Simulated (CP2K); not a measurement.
# Near-edge X-ray absorption of azulene by TDDFT, part 3 of 4

Aim: the absorption lines of gas-phase azulene (C K edge), atom by atom, and how they depend on functional, basis and the core-level correction.

CP2K 2026.2; core excitations of azulene by linear-response TDDFT with core-valence separation.

So far. Step 2 (Relaxing the start structure): The optimisation converged. Bond lengths (Å): C1–C2 1.401, C1–C10 1.400, C2–C3 1.402, C3–C4 1.394, C4–C5 1.409, C4–C8 1.500, C5–C6 1.408, C6–C7 1.408, C7–C8 1.409, C8–C9 1.394, C9–C10 1.401, C–H 1.087 to 1.094. Step 4 (GW2X correction, C K edge): Against PBEh(45%) in aug-cc-pVDZ, the leading lines move by +5.45 eV (C1, to 286.13), +5.43 eV (C2, to 286.68), +5.42 eV (C3, to 286.00), +5.39 eV (C4, to 286.11), +5.44 eV (C5, to 286.54) and +5.32 eV (C6, to 286.10).

## (6) GW2X on another functional, C K edge

Level of this step: core excitations by linear-response TDDFT with core-valence separation, all-electron GAPW, PBEh(60%), GW2X correction of the core level (CP2K).

Changed: functional from PBEh(45%) to PBEh(60%) and GW2X switched on. The orbitals of the earlier run with this functional and basis are copied in, so most of the SCF is skipped.

Input file run.inp:

```
&GLOBAL
  PROJECT mol
  RUN_TYPE ENERGY
  PRINT_LEVEL LOW
  PREFERRED_DIAG_LIBRARY SCALAPACK
&END GLOBAL
&FORCE_EVAL
  &DFT
    BASIS_SET_FILE_NAME EMSL_BASIS_SETS
    POTENTIAL_FILE_NAME POTENTIAL
    AUTO_BASIS RI_XAS MEDIUM
    CHARGE 0
    &MGRID
      CUTOFF 300
      REL_CUTOFF 50
      NGRIDS 5
    &END MGRID
    &QS
      METHOD GAPW
    &END QS
    &POISSON
      PERIODIC NONE
      PSOLVER WAVELET
    &END POISSON
    &SCF
      SCF_GUESS RESTART
      EPS_SCF 1.0E-07
      MAX_SCF 60
    &END SCF
    &XC
      &XC_FUNCTIONAL
        &HYB_GGA_XC_PBEH
          _BETA 0.60
        &END HYB_GGA_XC_PBEH
      &END XC_FUNCTIONAL
      &HF
        FRACTION 0.6
        &MEMORY
          MAX_MEMORY 6000
        &END MEMORY
      &END HF
    &END XC
    &XAS_TDP
      &DONOR_STATES
        DEFINE_EXCITED BY_INDEX
        ATOM_LIST 1 2 3 4 5 6
        STATE_TYPES 1s 1s 1s 1s 1s 1s
        N_SEARCH 10
        LOCALIZE
      &END DONOR_STATES
      TAMM_DANCOFF T
      N_EXCITED 30
      GRID C 150 200
      &KERNEL
        RI_REGION 3
        &XC_FUNCTIONAL
          &HYB_GGA_XC_PBEH
            _BETA 0.60
          &END HYB_GGA_XC_PBEH
        &END XC_FUNCTIONAL
        &EXACT_EXCHANGE
          FRACTION 0.6
        &END EXACT_EXCHANGE
      &END KERNEL
      &GW2X
      &END GW2X
    &END XAS_TDP
    &LOCALIZE
    &END LOCALIZE
  &END DFT
  &SUBSYS
    &CELL
      ABC 16 16 16
      PERIODIC NONE
    &END CELL
    &TOPOLOGY
      &CENTER_COORDINATES
      &END CENTER_COORDINATES
    &END TOPOLOGY
    &COORD
      C    -2.408317   -0.478469    0.028313
      C    -2.061479    0.850894    0.302717
      C    -0.787955    1.433160    0.362276
      C     0.455893    0.838117    0.160288
      C     1.706711    1.483463    0.235138
      C     2.714726    0.536707   -0.031625
      C     2.133961   -0.721557   -0.280655
      C     0.734448   -0.597485   -0.174812
      C    -0.191583   -1.624248   -0.351630
      C    -1.588530   -1.575901   -0.261260
      H    -3.479870   -0.690897    0.043348
      H    -2.897541    1.523529    0.500452
      H    -0.763555    2.500943    0.598537
      H     1.856203    2.536388    0.459543
      H     3.782309    0.747748   -0.045751
      H     2.664427   -1.641038   -0.514189
      H     0.236875   -2.601827   -0.591287
      H    -2.106724   -2.519527   -0.439403
    &END COORD
    &KIND C
      BASIS_SET aug-cc-pVDZ
      POTENTIAL ALL
    &END KIND
    &KIND H
      BASIS_SET aug-cc-pVDZ
      POTENTIAL ALL
    &END KIND
  &END SUBSYS
&END FORCE_EVAL
```

Started as:

```console
$ OMP_NUM_THREADS=2 cp2k.psmp -i run.inp -o run.out
```

Numbers of over 12 decimals in the logs are rounded to 6 here.

What it wrote:

```text
 [... SCF ...]
 Total energy:                                              -385.482983
 [...]
  # Start of calculations for donor state of type 1s for atom   4 of kind C
    The following localized MO(s) have been associated with the donor state(s)
    based on the overlap with the components of a minimal STO basis:
                                             Spin   MO index     overlap(sum)
                                                1          6          0.97488
[...]
4                        0.000028
      Final GW2X shift for this donor MO (eV):  -0.023136
    Calculations done:
    First singlet XAS excitation energy (eV):                285.414504
    Ionization potentials for XPS (GW2X):                    291.899284
  !===========================================================================!
  !     End of TDDFPT driven X-rays absorption spectroscopy calculations      !
  !===========================================================================!
 ENERGY| Total FORCE_EVAL ( QS ) energy [hartree]           -383.310813
```

Run time: 2 min. Hardware: 2 threads of Arm Neoverse V2, shared host; peak memory 6.4 GiB; 3.6 min of CPU time.

The closing ENERGY line (-383.311 Ha) differs from the SCF total energy (-385.483 Ha); it is printed after the GW2X step and isn't used here.

Against PBEh(45%) in aug-cc-pVDZ, the leading lines move by +4.11 eV (C1, to 284.79), +4.17 eV (C2, to 285.42), +4.02 eV (C3, to 284.60), +4.19 eV (C4, to 284.91), +4.26 eV (C5, to 285.36) and +4.09 eV (C6, to 284.87). The next line of C1 over the strength cut lies 4.47 eV higher, against 3.81.

| atom | GW2X shift (eV) | core ionisation energy (eV) | leading line (eV) | term value (eV) |
| --- | --- | --- | --- | --- |
| C1 | 0.01 | 292.28 | 284.79 | 7.49 |
| C2 | -0.02 | 291.90 | 285.42 | 6.48 |
| C3 | -0.02 | 292.32 | 284.60 | 7.72 |
| C4 | -0.12 | 291.78 | 284.91 | 6.87 |
| C5 | -0.05 | 291.12 | 285.36 | 5.76 |
| C6 | -0.11 | 291.47 | 284.87 | 6.60 |

## (7) Another basis, C K edge

Changed: basis from aug-cc-pVDZ to 6-311G**.

Input file run.inp:

```
&GLOBAL
  PROJECT mol
  RUN_TYPE ENERGY
  PRINT_LEVEL LOW
  PREFERRED_DIAG_LIBRARY SCALAPACK
&END GLOBAL
&FORCE_EVAL
  &DFT
    BASIS_SET_FILE_NAME EMSL_BASIS_SETS
    POTENTIAL_FILE_NAME POTENTIAL
    AUTO_BASIS RI_XAS MEDIUM
    CHARGE 0
    &MGRID
      CUTOFF 300
      REL_CUTOFF 50
      NGRIDS 5
    &END MGRID
    &QS
      METHOD GAPW
    &END QS
    &POISSON
      PERIODIC NONE
      PSOLVER WAVELET
    &END POISSON
    &SCF
      SCF_GUESS ATOMIC
      EPS_SCF 1.0E-07
      MAX_SCF 60
    &END SCF
    &XC
      &XC_FUNCTIONAL
        &HYB_GGA_XC_PBEH
          _BETA 0.45
        &END HYB_GGA_XC_PBEH
      &END XC_FUNCTIONAL
      &HF
        FRACTION 0.45
        &MEMORY
          MAX_MEMORY 6000
        &END MEMORY
      &END HF
    &END XC
    &XAS_TDP
      &DONOR_STATES
        DEFINE_EXCITED BY_INDEX
        ATOM_LIST 1 2 3 4 5 6
        STATE_TYPES 1s 1s 1s 1s 1s 1s
        N_SEARCH 10
        LOCALIZE
      &END DONOR_STATES
      TAMM_DANCOFF T
      N_EXCITED 30
      GRID C 150 200
      &KERNEL
        RI_REGION 3
        &XC_FUNCTIONAL
          &HYB_GGA_XC_PBEH
            _BETA 0.45
          &END HYB_GGA_XC_PBEH
        &END XC_FUNCTIONAL
        &EXACT_EXCHANGE
          FRACTION 0.45
        &END EXACT_EXCHANGE
      &END KERNEL
    &END XAS_TDP
    &LOCALIZE
    &END LOCALIZE
  &END DFT
  &SUBSYS
    &CELL
      ABC 16 16 16
      PERIODIC NONE
    &END CELL
    &TOPOLOGY
      &CENTER_COORDINATES
      &END CENTER_COORDINATES
    &END TOPOLOGY
    &COORD
      C    -2.408317   -0.478469    0.028313
      C    -2.061479    0.850894    0.302717
      C    -0.787955    1.433160    0.362276
      C     0.455893    0.838117    0.160288
      C     1.706711    1.483463    0.235138
      C     2.714726    0.536707   -0.031625
      C     2.133961   -0.721557   -0.280655
      C     0.734448   -0.597485   -0.174812
      C    -0.191583   -1.624248   -0.351630
      C    -1.588530   -1.575901   -0.261260
      H    -3.479870   -0.690897    0.043348
      H    -2.897541    1.523529    0.500452
      H    -0.763555    2.500943    0.598537
      H     1.856203    2.536388    0.459543
      H     3.782309    0.747748   -0.045751
      H     2.664427   -1.641038   -0.514189
      H     0.236875   -2.601827   -0.591287
      H    -2.106724   -2.519527   -0.439403
    &END COORD
    &KIND C
      BASIS_SET 6-311G**
      POTENTIAL ALL
    &END KIND
    &KIND H
      BASIS_SET 6-311G**
      POTENTIAL ALL
    &END KIND
  &END SUBSYS
&END FORCE_EVAL
```

What it wrote:

```text
 [... SCF ...]
 Total energy:                                              -385.486878
 [...]
  # Start of calculations for donor state of type 1s for atom   4 of kind C
    The following localized MO(s) have been associated with the donor state(s)
    based on the overlap with the components of a minimal STO basis:
                                             Spin   MO index     overlap(sum)
                                                1          4          0.99893
[...]
Mulliken population analysis retricted to the associated MO(s) yields:
                                                  Spin  MO index     charge
                                                     1         5      1.000
    Calculations done:
    First singlet XAS excitation energy (eV):                281.009787
  !===========================================================================!
  !     End of TDDFPT driven X-rays absorption spectroscopy calculations      !
  !===========================================================================!
 ENERGY| Total FORCE_EVAL ( QS ) energy [hartree]           -385.486878
```

Wall time 2 min (2 threads); peak memory 3 GiB; 3.4 min of CPU time.

Against PBEh(45%) in aug-cc-pVDZ, the leading lines move by -0.25 eV (C1, to 280.43), -0.24 eV (C2, to 281.01), -0.20 eV (C3, to 280.38), -0.17 eV (C4, to 280.55), -0.18 eV (C5, to 280.92) and -0.28 eV (C6, to 280.50). The next line of C1 over the strength cut lies 4.28 eV higher, against 3.81.

```
                    atom  energy (eV)  states  strength, one atom
C1 (bonded to 2 C and H)       280.43       1              0.0497
                               284.71       1              0.0203
                               286.29       1              0.0168
                               287.21       1              0.0075
C2 (bonded to 2 C and H)       281.01       1              0.0444
                               281.68       1              0.0035
                               284.47       1              0.0198
                               286.30       1              0.0132
C3 (bonded to 2 C and H)       280.38       1              0.0522
                               282.75       1              0.0019
                               285.00       1              0.0225
                               286.80       1              0.0043
      C4 (bonded to 3 C)       280.55       1              0.0354
                               282.20       1              0.0058
                               285.73       1              0.0177
                               285.86       1              0.0021
C5 (bonded to 2 C and H)       280.92       1              0.0373
                               281.37       1              0.0044
                               284.42       1              0.0122
                               284.50       1              0.0224
C6 (bonded to 2 C and H)       280.50       1              0.0455
                               284.38       1              0.0168
                               284.87       1              0.0232
                               287.39       1              0.0039
```

(Part 3 of 4 ends here.)

[Banner, clock and machine lines of the logs are left out without a mark of their own.]

[Logs are printed without paths, hosts, clocks, repeated set-up lines and the standing remarks that a program may print on its own settings, such as how far it seeks lower states.]

[Hosts, paths, dates, database ids (printed as entryN), source tags and the programs' standing remarks are cut or masked in the printed files.]
